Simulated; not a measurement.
# SiC/Mg: a contact from a semiconductor to a metal, part 2 of 5

Aim: where the metal's Fermi level sits in the semiconductor's gap in SiC/Mg, and what the stack passes. The semiconductor is SiC zinc blende(111), undoped, with its far face capped by hydrogen, and the metal is Mg hcp(0001), in direct contact. After relaxation the nearest pair at the metal is Mg–Si at 3.00 Å, at a slant. The common net has a side of 3.097 Å, which strains the semiconductor by +0.0 % and the metal by -2.9 %, against typed lattice constants near PBE's. The first steps treat the bulk crystals alone.

PBE DFT, plane waves, PAW files (the session's first sound run).

So far. Step 2 (The strained electrode, 6 atoms, electrode SiC zinc …): Little changed from the start: no atom moved by 0.005 Å and no cell edge by 0.1 %.

## (4) Relaxing the interfaces

System of this step: SiC/Mg. The cell holds 18 atoms: 6 C, 6 Si, 5 Mg and 1 H. Its edges and angles: a = 3.097 Å, b = 3.097 Å, c = 41.738 Å, α = 90.0°, β = 90.0°, γ = 120.0°. Vacuum lies along c.

The bonds at the contact set its dipole, and with it the barrier heights, so the interface is relaxed first in a short slab. The dipole correction removes the field between the unlike outer faces.

File input.yaml:

```yaml
crystal:
  lattice:
    - [3.097, 0.0, 0.0]
    - [-1.5485, 2.6820806755, 0.0]
    - [0.0, 0.0, 41.7377452545]
  atoms:
    - { symbol: C, position: [0.0, 0.0, 0.1916730276] }
    - { symbol: Si, position: [0.33333333, 0.66666667, 0.206820391] }
    - { symbol: C, position: [0.33333333, 0.66666667, 0.2522624809] }
    - { symbol: Si, position: [0.66666667, 0.33333333, 0.2674098443] }
    - { symbol: C, position: [0.66666667, 0.33333333, 0.3128519342] }
    - { symbol: Si, position: [0.0, 0.0, 0.3279992976] }
    - { symbol: C, position: [0.0, 0.0, 0.3740008242] }
    - { symbol: Si, position: [0.33333333, 0.66666667, 0.3891481875] }
    - { symbol: C, position: [0.33333333, 0.66666667, 0.4345902775] }
    - { symbol: Si, position: [0.66666667, 0.33333333, 0.4497376408] }
    - { symbol: C, position: [0.66666667, 0.33333333, 0.4951797308] }
    - { symbol: Si, position: [0.0, 0.0, 0.5103270941] }
    - { symbol: Mg, position: [0.33333333, 0.66666667, 0.5545559546] }
    - { symbol: Mg, position: [0.0, 0.0, 0.617998709] }
    - { symbol: Mg, position: [0.33333333, 0.66666667, 0.6814414635] }
    - { symbol: Mg, position: [0.0, 0.0, 0.7448842179] }
    - { symbol: Mg, position: [0.33333333, 0.66666667, 0.8083269724] }
    - { symbol: H, position: [0.0, 0.0, 0.1653179863] }
kpoints:
  mp_grid: { grid: [8, 8, 1] }
scf:
  occupations: { method: fermi_dirac, width: 0.1 }
  max_iter: 150
hamiltonian:
  xc: pbe
efield:
  axis: 3
  dipole_correction: true
relax:
  f_tol: 0.04
  max_steps: 60
output:
  forces: true
```

The run is started by

```console
$ dft run input.yaml --threads 4 --pin off --max-ram 12288MiB --backend cpu --events-out ev --progress --plain --runs-dir out
```

Numbers of over 12 decimals in the logs are rounded to 6 here.

The log of the run:

```text
[...]
Crystal: 18 atoms, lattice volume = 346.691 Å³
Basis set: ecut = 420 eV, 6751 PW (Γ), exchange–correlation on 48×48×576 points (8 copies of the dense FFT grid, shifted against one another)
Bands: 68, of which v1, the nominal top of the filled ones, is band 50 counted from 1 (49 counted from 0)
Symmetry: 6 space group operations
[...]
k-points: 10 of 64 (time reversal used)
[...]
SCF iter   1: F=—  HF=-14956.578415 eV  |F-HF|=—  |Δ(HF+E_count)|=         —  Δρ=4.95e-3  dr2=5.68e0  ethr=1.77e-3  p=-0.067 e·Å  D=-3.48e-2 V/Å  ΔV_dip=1.45 eV  dr2_dipole=1.31e0  V_vac-E_F(+/−)=3.59/2.13 eV  ⟨swp⟩=12.9  Hψ=4055  notcnv=0  defer=21
efield: sawtooth ramp at fractional position 0.9368 (placed from the atoms, in the widest stretch of the axis that holds none; the zero of the levels goes with the place), width 0.1000; the density the first Hamiltonian is built on has a dipole p = -0.067 e·Å; the dipole correction subtracts the counter field D = -3.48e-2 V/Å, which shifts the + side's vacuum level by +1.45 eV against the − side's; the planar-averaged density in the ramp window peaks in size at 1.3e-4 e/Å³
[...]
SCF iter   2: F=—  HF=-14956.610334 eV  |F-HF|=—  |Δ(HF+E_count)|=   3.19e-2  Δρ=6.55e-3  dr2=1.20e0  ethr=1.77e-3  p=0.055 e·Å  D=2.85e-2 V/Å  ΔV_dip=-1.19 eV  dr2_dipole=1.31e-1  V_vac-E_F(+/−)=3.71/4.90 eV  ⟨swp⟩=3.6  Hψ=1057  notcnv=0  defer=61
[...]
SCF iter   8: F=-14956.426781 eV  HF=-14956.426789 eV  |F-HF|=7.79e-6  |Δ(HF+E_count)|=   1.87e-5  Δρ=4.86e-5  dr2=1.45e-5  ethr=4.04e-8  p=-0.036 e·Å  D=-1.85e-2 V/Å  ΔV_dip=0.77 eV  dr2_dipole=1.16e-6  V_vac-E_F(+/−)=3.67/2.90 eV  ⟨swp⟩=4.0  Hψ=2585  notcnv=0
WARN: efield: at this solve's end the planar-averaged density reaches 5.35e-5 e/Å³ inside the ramp window [0.9129, 0.0608] (bound 1e-5 e/Å³); the window's nearer edge stands 4.36 Å from this solve's nearest atom along the axis. Its work functions, free energy, forces, stress, dipole, levels and responses can be off, and this figure does not tell by how much. A short vacuum, a low `basis.ecutwfc` or `basis.ecutrho_ratio` and negative occupations (`scf.occupations.method`) can put density there. See the manual's quickstart, § The vacuum guard
SCF 1 converged in 8 iterations: F = -14956.426781 eV  dr2 = 1.45e-5
[...]
relax step   1: F+E_penalty+E_count = -14956.42678113 eV  Δ(F+E_penalty+E_count) = +0.000e0 eV  max|allowed force component| = 2.455e0 eV/Å  Δτ_max = 0.0000 Å  (8 SCF iters, dr2 threshold 4.00e-5 eV, accepted)
[...]
SCF iter   1: F=—  HF=-14956.894121 eV  |F-HF|=—  |Δ(HF+E_count)|=         —  Δρ=4.42e-3  dr2=1.93e-1  ethr=2.05e-4  p=-0.036 e·Å  D=-1.85e-2 V/Å  ΔV_dip=0.77 eV  dr2_dipole=2.32e-2  V_vac-E_F(+/−)=3.69/2.92 eV  ⟨swp⟩=1.2  Hψ=2612  notcnv=0  defer=61
efield: sawtooth ramp at fractional position 0.9368 (handed on by an earlier solve), width 0.1000; the density the first Hamiltonian is built on has a dipole p = -0.036 e·Å; the dipole correction subtracts the counter field D = -1.85e-2 V/Å, which shifts the + side's vacuum level by +0.77 eV against the − side's; the planar-averaged density in the ramp window peaks in size at 5.3e-5 e/Å³
[...]
SCF iter   2: F=—  HF=-14956.898982 eV  |F-HF|=—  |Δ(HF+E_count)|=   4.86e-3  Δρ=3.36e-3  dr2=1.89e-1  ethr=1.95e-4  p=-0.076 e·Å  D=-3.95e-2 V/Å  ΔV_dip=1.65 eV  dr2_dipole=7.31e-4  V_vac-E_F(+/−)=3.65/2.00 eV  ⟨swp⟩=3.5  Hψ=1403  notcnv=0  defer=58
[...]
SCF iter   7: F=-14956.858494 eV  HF=-14956.858496 eV  |F-HF|=2.87e-6  |Δ(HF+E_count)|=   1.61e-6  Δρ=4.65e-5  dr2=1.07e-5  ethr=7.28e-8  p=-0.039 e·Å  D=-2.01e-2 V/Å  ΔV_dip=0.84 eV  dr2_dipole=5.87e-7  V_vac-E_F(+/−)=3.66/2.82 eV  ⟨swp⟩=4.0  Hψ=1854  notcnv=0
[...]
SCF 2 converged in 7 iterations: F = -14956.858494 eV  dr2 = 1.07e-5
relax step   2: F+E_penalty+E_count = -14956.85849357 eV  Δ(F+E_penalty+E_count) = -4.317e-1 eV  max|allowed force component| = 9.553e-1 eV/Å  Δτ_max = 0.1949 Å  (7 SCF iters, dr2 threshold 1.00e-4 eV, accepted)
[...]
SCF iter   7: F=-14957.016062 eV  HF=-14957.016086 eV  |F-HF|=2.36e-5  |Δ(HF+E_count)|=   1.97e-5  Δρ=5.51e-5  dr2=2.63e-5  ethr=5.76e-8  p=-0.036 e·Å  D=-1.86e-2 V/Å  ΔV_dip=0.78 eV  dr2_dipole=8.39e-6  V_vac-E_F(+/−)=3.67/2.89 eV  ⟨swp⟩=3.5  Hψ=2297  notcnv=0
[...]
SCF 3 converged in 7 iterations: F = -14957.016062 eV  dr2 = 2.63e-5
[...]
relax step   3: F+E_penalty+E_count = -14957.01606219 eV  Δ(F+E_penalty+E_count) = -1.576e-1 eV  max|allowed force component| = 1.178e-1 eV/Å  Δτ_max = 0.1912 Å  (7 SCF iters, dr2 threshold 5.70e-5 eV, accepted)
[...]
relax step   4: F+E_penalty+E_count = -14957.04145297 eV  Δ(F+E_penalty+E_count) = -2.539e-2 eV  max|allowed force component| = 1.365e-1 eV/Å  Δτ_max = 0.1724 Å  (14 SCF iters, accepted)
[...]
relax step   5: F+E_penalty+E_count = -14957.03876743 eV  Δ(F+E_penalty+E_count) = +2.686e-3 eV  max|allowed force component| = 4.020e-1 eV/Å  Δτ_max = 0.0561 Å  (10 SCF iters, rejected (line search))
SCF iter   1: F=—  HF=-14957.045953 eV  |F-HF|=—  |Δ(HF+E_count)|=         —  Δρ=1.61e-3  dr2=4.42e-2  ethr=2.26e-4  p=-0.040 e·Å  D=-2.06e-2 V/Å  ΔV_dip=0.86 eV  dr2_dipole=2.01e-2  V_vac-E_F(+/−)=3.65/2.79 eV  ⟨swp⟩=3.9  Hψ=1503  notcnv=0  defer=43
[...]
SCF iter   9: F=-14957.042899 eV  HF=-14957.042899 eV  |F-HF|=5.44e-8  |Δ(HF+E_count)|=   1.25e-7  Δρ=3.45e-6  dr2=5.40e-8  ethr=1.01e-10  p=-0.033 e·Å  D=-1.71e-2 V/Å  ΔV_dip=0.71 eV  dr2_dipole=1.82e-9  V_vac-E_F(+/−)=3.64/2.93 eV  ⟨swp⟩=5.0  Hψ=2192  notcnv=0
[...]
SCF 6 converged in 9 iterations: F = -14957.042899 eV  dr2 = 5.40e-8
relax step   6: F+E_penalty+E_count = -14957.04289916 eV  Δ(F+E_penalty+E_count) = -1.446e-3 eV  max|allowed force component| = 5.253e-3 eV/Å  Δτ_max = 0.0272 Å  (9 SCF iters, accepted)
SCF converged after 9 iterations
Free energy (F): -14957.042899 eV
[...]
Internal energy: -14956.969602 eV  (E = F + TS)
E sigma→0 (E₀):  -14957.006251 eV
Entropy (-TS):   -0.073297 eV (-4.072 meV/atom)
Fermi energy:    4.702729 eV
Dipole field:    D = -0.017099 V/Å  (p = -0.032761 e·Å, saw-weighted, corrected)
Work function:   Φ+ = 3.6429 eV   Φ− = 2.9306 eV
Levels:          The Fermi level and band energies are counted from a zero that moves with the ramp; work functions are not
Vacuum region:   at the solve's end the planar-averaged density reaches 8.49e-5 e/Å³ inside the ramp window [0.9129, 0.0608] (bound 1e-5 e/Å³)
[...]
--- Forces (eV/Å), atoms counted from 1 ---
  atom   1  C      0.00000000    -0.00000000    -0.00088687
  atom   2  Si    -0.00000000     0.00000000    -0.00214300
  atom   3  C      0.00000000    -0.00000000    -0.00234941
  atom   4  Si     0.00000000     0.00000000    -0.00198448
  atom   5  C      0.00000000    -0.00000000    -0.00164277
  atom   6  Si     0.00000000     0.00000000    -0.00143913
  atom   7  C      0.00000000    -0.00000000    -0.00146992
  atom   8  Si    -0.00000000     0.00000000    -0.00038679
  atom   9  C     -0.00000000    -0.00000000    -0.00198803
  atom  10  Si     0.00000000     0.00000000     0.00006171
  atom  11  C      0.00000000    -0.00000000    -0.00170240
  atom  12  Si     0.00000000     0.00000000     0.00004206
  atom  13  Mg     0.00000000    -0.00000000     0.00155681
  atom  14  Mg     0.00000000     0.00000000     0.00320949
  atom  15  Mg     0.00000000    -0.00000000     0.00432175
  atom  16  Mg     0.00000000     0.00000000     0.00503894
  atom  17  Mg     0.00000000    -0.00000000     0.00525229
  atom  18  H      0.00000000     0.00000000    -0.00350316
  max |Σ_I F_I| component: 1.29e-5 eV/Å
--- Relaxed structure (6 steps of the walk, 5 accepted, 0 SCFs on fresh bases) ---
  F+E_penalty+E_count = -14957.04289916 eV   max|allowed force component| = 5.253e-3 eV/Å
  atoms:
    - { symbol: C, position: [2.8783559905348336e-17, -4.694461527680091e-17, 0.189868] }
    - { symbol: Si, position: [0.333333, 0.666667, 0.204148] }
    - { symbol: C, position: [0.333333, 0.666667, 0.249554] }
    - { symbol: Si, position: [0.666667, 0.333333, 0.264718] }
    - { symbol: C, position: [0.666667, 0.333333, 0.310138] }
    - { symbol: Si, position: [2.878355990534833e-17, -4.6944615276800925e-17, 0.325267] }
    - { symbol: C, position: [2.878355990534833e-17, -4.6944615276800925e-17, 0.370698] }
    - { symbol: Si, position: [0.333333, 0.666667, 0.385810] }
    - { symbol: C, position: [0.333333, 0.666667, 0.431275] }
    - { symbol: Si, position: [0.666667, 0.333333, 0.446308] }
    - { symbol: C, position: [0.666667, 0.333333, 0.491812] }
    - { symbol: Si, position: [2.878355990534833e-17, -4.6944615276800925e-17, 0.507410] }
    - { symbol: Mg, position: [0.333333, 0.666667, 0.565052] }
    - { symbol: Mg, position: [2.878355990534833e-17, -4.6944615276800925e-17, 0.626938] }
    - { symbol: Mg, position: [0.333333, 0.666667, 0.688513] }
    - { symbol: Mg, position: [2.8783559905348323e-17, -4.694461527680093e-17, 0.750423] }
    - { symbol: Mg, position: [0.333333, 0.666667, 0.813224] }
    - { symbol: H, position: [2.8783559905348336e-17, -4.694461527680091e-17, 0.163371] }
```

Wall time 34 s (4 threads of Arm Neoverse V1, shared host); peak memory 0.85 GiB.

Step by step:

| step | energy less that of the first step (eV) | largest force component (eV/Å) |
| --- | --- | --- |
| 1 | 0.0000 | 2.4549 |
| 2 | -0.4317 | 0.9553 |
| 3 | -0.5893 | 0.1178 |
| 4 | -0.6147 | 0.1365 |
| 5 | -0.6120 | 0.4020 |
| 6 | -0.6161 | 0.0053 |

Relaxation step 5 was tried and not accepted.

Forces are held to the 6 operations that the run works with; a distortion that breaks them can't arise in this run.

The atoms that moved most (Å):

| atom | dx | dy | dz | length |
| --- | --- | --- | --- | --- |
| Mg13 | 0.000 | 0.000 | 0.438 | 0.438 |
| Mg14 | 0.000 | 0.000 | 0.373 | 0.373 |
| Mg15 | 0.000 | 0.000 | 0.295 | 0.295 |
| Mg16 | 0.000 | 0.000 | 0.231 | 0.231 |
| Mg17 | 0.000 | 0.000 | 0.204 | 0.204 |
| Si10 | 0.000 | 0.000 | -0.143 | 0.143 |
| C11 | 0.000 | 0.000 | -0.141 | 0.141 |
| Si8 | 0.000 | 0.000 | -0.139 | 0.139 |

Numbers from this step:

```
free energy  : -14957.0429 eV
Fermi energy : 4.703 eV
```

The largest force component on a free atom ends at 0.0053 eV/Å. At one or more of this run's solves the program warned of density in the dipole ramp over its bound, where dipole, forces and levels can be off.

[end of part 2 of 5]

[Logs are printed without paths, hosts, clocks, repeated set-up lines and the standing remarks that a program may print on its own settings, such as how far it seeks lower states.]

[Hosts, paths, dates, database ids (printed as entryN), source tags and the programs' standing remarks are cut or masked in the printed files.]
